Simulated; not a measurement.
# MgSnO3 (model cell, started as cubic perovskite with Sn in the octahedra): following an unstable mode, part 2 of 3

Which phase does MgSnO3 (model cell, started as cubic perovskite with Sn in the octahedra) fall into along its unstable mode, and how much energy does it gain?

DFT PBEsol, scalar-relativistic, plane waves, PAW; PAW set soft_1.

So far, highest frequency on the path or at a solved wavevector (cm⁻¹): step 2 (response at finite wavevector) 891. Also lowest frequency on the path (cm⁻¹): step 2 -325.

The structure was built from a prototype and need not be the compound's stable phase.

**6. Relaxation from the frozen mode**

Starting from the lowest point found, all atoms and the cell are let go, so that strain and other modes of the same symmetry can join in.

input.yaml

```yaml
crystal:
  lattice:
    - [3.9858775945, 3.9858775945, 0.0]
    - [3.9858775945, 0.0, 3.9858775945]
    - [3.9858775945, 0.0, -3.9858775945]
  atoms:
    - { symbol: Mg, position: [0.0, 0.0, 0.0] }
    - { symbol: Mg, position: [0.0, 0.5, 0.5] }
    - { symbol: Sn, position: [0.5, 0.25, 0.75] }
    - { symbol: Sn, position: [0.5, 0.75, 0.25] }
    - { symbol: O, position: [0.5, 0.0752657333, 0.0752657333] }
    - { symbol: O, position: [0.5, 0.4247342667, 0.4247342667] }
    - { symbol: O, position: [0.0, 0.5, 0.0] }
    - { symbol: O, position: [0.0, 0.0, 0.5] }
    - { symbol: O, position: [0.5, -0.0752657333, 0.5752657333] }
    - { symbol: O, position: [0.5, 0.5752657333, -0.0752657333] }
kpoints:
  mp_grid: { grid: [6, 6, 6] }
hamiltonian:
  xc: pbesol
  pseudopotentials: { kind: paw, paw: { folder: soft_1 }, xc_functional: pbe }
scf:
  occupations: { method: fixed }
output:
  forces: true
  stress: true
  eigenvalues: true
relax:
  adjacent_minimum: "off"
  f_tol: 0.002
  max_steps: 120
  cell: { stress_tol: 0.03 }
```

Started as:

```sh
dft run input.yaml --threads 8 --pin off --max-ram 16384MiB --backend cpu --events-out ev --progress --plain --runs-dir out
```

Numbers of over 12 decimals in the logs are rounded to 6 here.

Log:

```text
[...]
Crystal: 10 atoms, lattice volume = 126.649 Å³
Basis set: ecut = 420 eV, 2445 PW (Γ), exchange–correlation on 80×80×80 points (8 copies of the dense FFT grid, shifted against one another)
Bands: 52, of which v1, the nominal top of the filled ones, is band 42 counted from 1 (41 counted from 0)
Symmetry: 16 space group operations
[...]
k-points: 30 of 216
[...]
SCF iter   1: F=—  HF=-19091.728829 eV  |F-HF|=—  |Δ(HF+E_count)|=         —  Δρ=6.31e-2  dr2=3.30e0  ethr=3.10e-3  ⟨swp⟩=4.0  Hψ=5879  notcnv=0  defer=221
[...]
SCF iter   9: F=-19091.264672 eV  HF=-19091.264672 eV  |F-HF|=6.77e-9  |Δ(HF+E_count)|=   5.93e-8  Δρ=4.21e-6  dr2=2.06e-8  ethr=1.19e-10  ⟨swp⟩=12.8  Hψ=8695  notcnv=0
SCF 1 converged in 9 iterations: F = -19091.264672 eV  dr2 = 2.06e-8
[...]
relax step   1: F+E_penalty+E_count = -19091.26467212 eV  Δ(F+E_penalty+E_count) = +0.000e0 eV  max|allowed force component| = 7.045e-1 eV/Å  Δτ_max = 0.0000 Å  P = -8.229 GPa  Ω = 126.649 Å³  (9 SCF iters, dr2 threshold 1.00e-7 eV, accepted)
Crystal: 10 atoms, lattice volume = 117.334 Å³
Basis set: ecut = 420 eV, 2293 PW (Γ), exchange–correlation on 80×80×80 points (8 copies of the dense FFT grid, shifted against one another)
[...]
iter 1 solved again at ethr=1.23e-4 eV; its pass at ethr=3.10e-3 eV (dr2=1.03e-1 eV) is discarded
[...]
SCF iter   7: F=-19091.635891 eV  HF=-19091.635891 eV  |F-HF|=2.36e-7  |Δ(HF+E_count)|=   1.17e-6  Δρ=1.98e-5  dr2=3.33e-7  ethr=1.19e-9  ⟨swp⟩=11.6  Hψ=9435  notcnv=0
SCF 2 converged in 7 iterations: F = -19091.635891 eV  dr2 = 3.33e-7
relax step   2: F+E_penalty+E_count = -19091.63589089 eV  Δ(F+E_penalty+E_count) = -3.712e-1 eV  max|allowed force component| = 4.211e-1 eV/Å  Δτ_max = 0.1527 Å  P = +0.730 GPa  Ω = 117.334 Å³  energy of the carried Pulay correction = +2.090e-2 eV  (7 SCF iters, dr2 threshold 1.00e-6 eV, accepted)
Crystal: 10 atoms, lattice volume = 118.957 Å³
Basis set: ecut = 420 eV, 2309 PW (Γ), exchange–correlation on 80×80×80 points (8 copies of the dense FFT grid, shifted against one another)
[...]
SCF iter   6: F=-19091.678343 eV  HF=-19091.678343 eV  |F-HF|=1.27e-7  |Δ(HF+E_count)|=   2.00e-6  Δρ=1.59e-5  dr2=2.39e-7  ethr=1.19e-9  ⟨swp⟩=12.7  Hψ=8886  notcnv=0
SCF 3 converged in 6 iterations: F = -19091.678343 eV  dr2 = 2.39e-7
relax step   3: F+E_penalty+E_count = -19091.67834272 eV  Δ(F+E_penalty+E_count) = -4.245e-2 eV  max|allowed force component| = 1.380e-1 eV/Å  Δτ_max = 0.0523 Å  P = -0.590 GPa  Ω = 118.957 Å³  energy of the carried Pulay correction = +1.714e-2 eV  (6 SCF iters, dr2 threshold 1.00e-6 eV, accepted)
[...]
relax step   4: F+E_penalty+E_count = -19091.68444689 eV  Δ(F+E_penalty+E_count) = -6.104e-3 eV  max|allowed force component| = 4.569e-2 eV/Å  Δτ_max = 0.0098 Å  P = -0.077 GPa  Ω = 118.521 Å³  energy of the carried Pulay correction = +1.815e-2 eV  (5 SCF iters, dr2 threshold 1.00e-6 eV, accepted)
[...]
relax step   5: F+E_penalty+E_count = -19091.68523613 eV  Δ(F+E_penalty+E_count) = -7.892e-4 eV  max|allowed force component| = 2.053e-2 eV/Å  Δτ_max = 0.0055 Å  P = -0.270 GPa  Ω = 118.692 Å³  energy of the carried Pulay correction = +1.775e-2 eV  (5 SCF iters, dr2 threshold 1.00e-6 eV, accepted)
[...]
relax step   6: F+E_penalty+E_count = -19091.68598781 eV  Δ(F+E_penalty+E_count) = -7.517e-4 eV  max|allowed force component| = 2.505e-3 eV/Å  Δτ_max = 0.0016 Å  P = +0.081 GPa  Ω = 118.459 Å³  energy of the carried Pulay correction = +1.829e-2 eV  (5 SCF iters, dr2 threshold 2.26e-7 eV, accepted)
[...]
relax step   7: F+E_penalty+E_count = -19091.68589024 eV  Δ(F+E_penalty+E_count) = +9.757e-5 eV  max|allowed force component| = 1.064e-5 eV/Å  Δτ_max = 0.0001 Å  P = +0.001 GPa  Ω = 118.508 Å³  energy of the carried Pulay correction = +1.818e-2 eV  (4 SCF iters, dr2 threshold 4.00e-8 eV, accepted)
[...]
relax step   8: F+E_penalty+E_count = -19091.67340258 eV  Δ(F+E_penalty+E_count) = +1.249e-2 eV  max|allowed force component| = 6.312e-5 eV/Å  Δτ_max = 0.0000 Å  P = -0.217 GPa  Ω = 118.508 Å³  stress off target by 2.25e-1 GPa  SCF on the basis re-selected at this cell (its energy is not comparable with the rows above)  (7 SCF iters)
[...]
relax step   9: F+E_penalty+E_count = -19091.67387580 eV  Δ(F+E_penalty+E_count) = -4.732e-4 eV  max|allowed force component| = 4.256e-5 eV/Å  Δτ_max = 0.0003 Å  P = -0.000 GPa  Ω = 118.351 Å³  energy of the carried Pulay correction = +3.645e-4 eV  (5 SCF iters, dr2 threshold 1.27e-7 eV, accepted)
[...]
SCF iter   6: F=-19091.673494 eV  HF=-19091.673494 eV  |F-HF|=0.00e0  |Δ(HF+E_count)|=  7.28e-12  Δρ=9.05e-8  dr2=9.53e-12  ethr=1.00e-12  ⟨swp⟩=12.5  Hψ=7753  notcnv=0
SCF 10 converged in 6 iterations: F = -19091.673494 eV  dr2 = 9.53e-12
relax step  10: F+E_penalty+E_count = -19091.67349354 eV  Δ(F+E_penalty+E_count) = +3.823e-4 eV  max|allowed force component| = 4.130e-5 eV/Å  Δτ_max = 0.0000 Å  P = -0.004 GPa  Ω = 118.351 Å³  stress off target by 4.87e-3 GPa  SCF on the basis re-selected at this cell (its energy is not comparable with the rows above)  (6 SCF iters)
[...]
SCF converged after 6 iterations
Free energy (F): -19091.673494 eV
[...]
Internal energy: -19091.673494 eV  (E = F + TS)
E sigma→0 (E₀):  -19091.673494 eV
Fermi energy:    8.394729 eV
[...]
--- Forces (eV/Å), atoms counted from 1 ---
  atom   1  Mg     0.00000000     0.00000000     0.00000000
  atom   2  Mg     0.00000000     0.00000000     0.00000000
  atom   3  Sn     0.00000000    -0.00000000     0.00000000
  atom   4  Sn     0.00000000    -0.00000000     0.00000000
  atom   5  O      0.00004130     0.00000000     0.00000000
  atom   6  O     -0.00004130     0.00000000     0.00000000
  atom   7  O      0.00000000     0.00000000     0.00000000
  atom   8  O      0.00000000     0.00000000    -0.00000000
  atom   9  O      0.00000000     0.00000000    -0.00004130
  atom  10  O      0.00000000     0.00000000     0.00004130
  max |Σ_I F_I| component: 1.73e-18 eV/Å
--- Stress (GPa, compression-positive) ---
       -0.004865       0.000000       0.000000
        0.000000      -0.002055       0.000000
        0.000000       0.000000      -0.004865
  P = ⅓ Tr σ = -0.0039 GPa (-0.039 kbar)
--- Band table (eV; the first three rows and the last of 30) ---
  k-point 0: bands = [... 38 lower, 8.0930, 8.0930, 8.1027, 8.1027, 10.0044, 12.6149, 14.1483, 16.2354, ... 6 higher]
  k-point 1: bands = [... 38 lower, 7.9311, 7.9768, 8.0700, 8.1094, 10.7239, 12.8425, 14.2032, 15.7662, ... 6 higher]
  k-point 2: bands = [... 38 lower, 7.7095, 7.7663, 7.9559, 8.0527, 12.0144, 13.5028, 14.2511, 14.8887, ... 6 higher]
  k-point 29: bands = [... 38 lower, 7.2328, 7.6368, 8.1948, 8.1948, 14.1079, 14.1416, 14.2415, 15.5046, ... 6 higher]
--- Relaxed structure (8 steps of the walk, 8 accepted, 2 SCFs on fresh bases) ---
  F+E_penalty+E_count = -19091.67349354 eV   max|allowed force component| = 4.130e-5 eV/Å   (the final SCF, on the basis selected at the relaxed cell)
  cell:  # Å, volume = 118.3508 Å³
    - [3.884943, 3.920773, 0.0]
    - [3.884943, 0.0, 3.884943]
    - [3.884943, 0.0, -3.884943]
  atoms:
    - { symbol: Mg, position: [0, 6.990680263570119e-19, 0] }
    - { symbol: Mg, position: [0, 0.5, 0.5] }
    - { symbol: Sn, position: [0.5, 0.25, 0.75] }
    - { symbol: Sn, position: [0.5, 0.75, 0.25] }
    - { symbol: O, position: [0.5, 0.089646, 0.089646] }
    - { symbol: O, position: [0.5, 0.410354, 0.410354] }
    - { symbol: O, position: [0, 0.5, 0.0] }
    - { symbol: O, position: [0, 0.0, 0.5] }
    - { symbol: O, position: [0.5, -0.089646, 0.589646] }
    - { symbol: O, position: [0.5, 0.589646, -0.089646] }
```

Elapsed: 19 s, on 8 threads of Arm Neoverse V2, shared host; peak memory 0.68 GiB; 2.3 min of CPU time.

Relaxation path:

```csv
step,energy less that of the first step (eV),largest force component (eV/Å),pressure (GPa),volume (Å³)
1,0.0000,0.7045,-8.23,126.65
2,-0.3712,0.4211,0.73,117.33
3,-0.4137,0.1380,-0.59,118.96
4,-0.4198,0.0457,-0.08,118.52
5,-0.4206,0.0205,-0.27,118.69
6,-0.4213,0.0025,0.08,118.46
7,-0.4212,0.0000,0.00,118.51
8*,-0.4087,0.0001,-0.22,118.51
9,-0.4092,0.0000,0.00,118.35
10*,-0.4088,0.0000,0.00,118.35
```

Relaxation steps marked * repeat the geometry before them on a plane-wave basis chosen anew for their cell, so energy and pressure can jump there.

Forces are held to the 16 operations that the run works with; a distortion that breaks them can't arise in this run.

```csv
"conventional cell, symmetrised",before,after,change
a (Å),5.637,5.494,-2.5 %
b (Å),5.637,5.494,-2.5 %
c (Å),7.972,7.842,-1.6 %
volume (Å³/atom),12.66,11.84,-6.6 %
```

The atoms that moved most (Å, as changes of fractional coordinates times the final cell):

```csv
atom,dx,dy,dz,length
O6,-0.112,0.000,0.000,0.112
O9,0.000,0.000,-0.112,0.112
O10,0.000,0.000,0.112,0.112
O5,0.112,0.000,0.000,0.112
```

This step gave:

- pressure: -0.003928 GPa
- gap on the k-mesh: 1.610 eV
- volume per atom: 11.84 Å³

The distorted start has space group I4/mcm; the relaxation ends in I4/mcm.

**7. The new phase in its own primitive cell**

The relaxed structure is symmetrised, reduced to its primitive cell and relaxed tightly, as its phonons need.

input.yaml, the sections that differ from step 6:

```yaml
crystal:
  lattice:
    - [-2.7470698359, 2.7470698359, 3.920773283]
    - [2.7470698359, -2.7470698359, 3.920773283]
    - [2.7470698359, 2.7470698359, -3.920773283]
  atoms:
    - { symbol: Mg, position: [0.75, 0.25, 0.5] }
    - { symbol: Mg, position: [0.25, 0.75, 0.5] }
    - { symbol: Sn, position: [0.0, 0.0, 0.0] }
    - { symbol: Sn, position: [0.5, 0.5, 0.0] }
    - { symbol: O, position: [0.6603542561, 0.1603542561, 0.8207085122] }
    - { symbol: O, position: [0.3396457439, 0.8396457439, 0.1792914878] }
    - { symbol: O, position: [0.75, 0.75, 0.0] }
    - { symbol: O, position: [0.25, 0.25, 0.0] }
    - { symbol: O, position: [0.1603542561, 0.3396457439, 0.5] }
    - { symbol: O, position: [0.8396457439, 0.6603542561, 0.5] }
relax:
  adjacent_minimum: "off"
  f_tol: 0.001
  max_steps: 60
  cell: { stress_tol: 0.01 }
# kpoints, hamiltonian, scf, output: as in step 6
```

Log:

```text
[...]
Crystal: 10 atoms, lattice volume = 118.351 Å³
Basis set: ecut = 420 eV, 2285 PW (Γ), exchange–correlation on 80×80×80 points (8 copies of the dense FFT grid, shifted against one another)
Bands: 52, of which v1, the nominal top of the filled ones, is band 42 counted from 1 (41 counted from 0)
Symmetry: 16 space group operations
[...]
k-points: 30 of 216
[...]
- { symbol: Sn, position: [0.0, 0.0, 0.0] }
    - { symbol: Sn, position: [0.500000, 0.500000, 0.0] }
    - { symbol: O, position: [0.660354, 0.1603542561, 0.820709] }
    - { symbol: O, position: [0.339646, 0.839646, 0.179291] }
    - { symbol: O, position: [0.750000, 0.750000, 0.0] }
    - { symbol: O, position: [0.250000, 0.250000, 0.0] }
    - { symbol: O, position: [0.160354, 0.339646, 0.500000] }
    - { symbol: O, position: [0.839646, 0.660354, 0.5] }
[key lines of the parts left out:]
SCF converged after 6 iterations
Free energy (F): -19091.673494 eV
Fermi energy:    8.394731 eV
P = ⅓ Tr σ = -0.0039 GPa (-0.039 kbar)
```

It took 4.6 s on 8 threads; peak memory 0.64 GiB.

Little changed from the start: no atom moved by 0.005 Å and no cell edge by 0.1 %.

This step gave:

```yaml
pressure: -0.003923 GPa
direct_gap_on_mesh: 1.902 eV
```

The largest force component left is 0.029 meV/Å and the pressure is -0.004 GPa, within the tolerances set. The cell now holds 11.84 Å³/atom.

(Continued in part 3 of 3.)

[Logs are printed without paths, hosts, clocks, repeated set-up lines and the standing remarks that a program may print on its own settings, such as how far it seeks lower states.]

[Hosts, paths, dates, database ids (printed as entryN), source tags and the programs' standing remarks are cut or masked in the printed files.]
